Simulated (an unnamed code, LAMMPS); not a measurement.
**A faulty run on glassy CaAl2SiO6 (130 atoms)**

Program: the unnamed code. The cell: 26 Al, 13 Ca, 78 O and 13 Si.

input.yaml

```yaml
crystal:
  lattice:
    - [11.7561, 0.0, 0.0]
    - [0.0, 11.7561, 0.0]
    - [0.0, 0.0, 11.7561]
  atoms:
    - { symbol: Al, position: [0.29188, 0.65444, 0.83217] }
    - { symbol: Al, position: [0.86688, 0.17151, 0.90329] }
    - { symbol: Al, position: [0.76822, 0.97266, 0.43256] }
    - { symbol: Al, position: [0.77196, 0.93767, 0.15563] }
    - { symbol: Al, position: [0.58483, 0.99668, 0.96394] }
    - { symbol: Al, position: [0.16222, 0.70486, 0.02562] }
    - { symbol: Al, position: [0.57235, 0.44352, 0.1927] }
    - { symbol: Al, position: [0.33557, 0.97513, 0.09693] }
    - { symbol: Al, position: [0.87556, 0.7959, 0.60786] }
    - { symbol: Al, position: [0.55875, 0.78603, 0.49241] }
    - { symbol: Al, position: [0.47709, 0.52292, 0.46927] }
    - { symbol: Al, position: [0.91926, 0.73567, 0.15708] }
    - { symbol: Al, position: [0.14781, 0.8348, 0.66218] }
    - { symbol: Al, position: [0.97199, 0.92284, 0.9726] }
    - { symbol: Al, position: [0.18108, 0.29272, 0.59454] }
    - { symbol: Al, position: [0.06237, 0.09257, 0.78486] }
    - { symbol: Al, position: [0.02313, 0.96487, 0.46229] }
    - { symbol: Al, position: [0.44594, 0.8234, 0.93484] }
    [... 106 atom lines left out ...]
    - { symbol: Si, position: [0.14973, 0.83141, 0.25691] }
    - { symbol: Si, position: [0.36605, 0.43344, 0.68648] }
    - { symbol: Si, position: [0.61155, 0.7242, 0.1612] }
    - { symbol: Si, position: [0.83724, 0.40504, 0.28844] }
    - { symbol: Si, position: [0.26977, 0.14195, 0.28186] }
    - { symbol: Si, position: [0.31714, 0.49139, 0.07207] }
kpoints:
  mp_grid: { grid: [1, 1, 1] }
hamiltonian:
  xc: pbe
  hubbard: { sites: [{ species: Si, l: f, u_eff: 30.0 }] }
scf:
  occupations: { method: fixed }
  max_iter: 80
output:
  forces: true
```

Run with:

```
> dft run input.yaml --threads 5 --pin off --max-ram 81920MiB --backend cuda --events-out ev --progress --plain --runs-dir out
```

The program printed:

```text
Error: inconsistent input (hamiltonian.hubbard.sites[].l, hamiltonian.hubbard.sites[].shell): the file of Si doesn't list 4f, and it can't be added: PBE doesn't bind the shell 4f of the free atom, whose level lies at +1.08 eV. Type an atom or ion with it (hamiltonian.pseudopotentials.projection_atoms), take another file or name another shell
```

Run time: 0.1 s. Hardware: 5 threads of AMD EPYC 7R13 (Zen 3), shared host; peak memory 0.099 GiB.

**Question.** What is wrong with this input, and how is it mended?

A U on a shell that isn't there: hamiltonian.hubbard = {"sites": [{"species": "Si", "l": "f", "u_eff": 30.0}]}.

The fix is to take out hamiltonian.hubbard.

The program refused it before any cycle.

[Logs are printed without paths, hosts, clocks, repeated set-up lines and the standing remarks that a program may print on its own settings, such as how far it seeks lower states.]

[Hosts, paths, dates, database ids (printed as entryN), source tags and the programs' standing remarks are cut or masked in the printed files.]
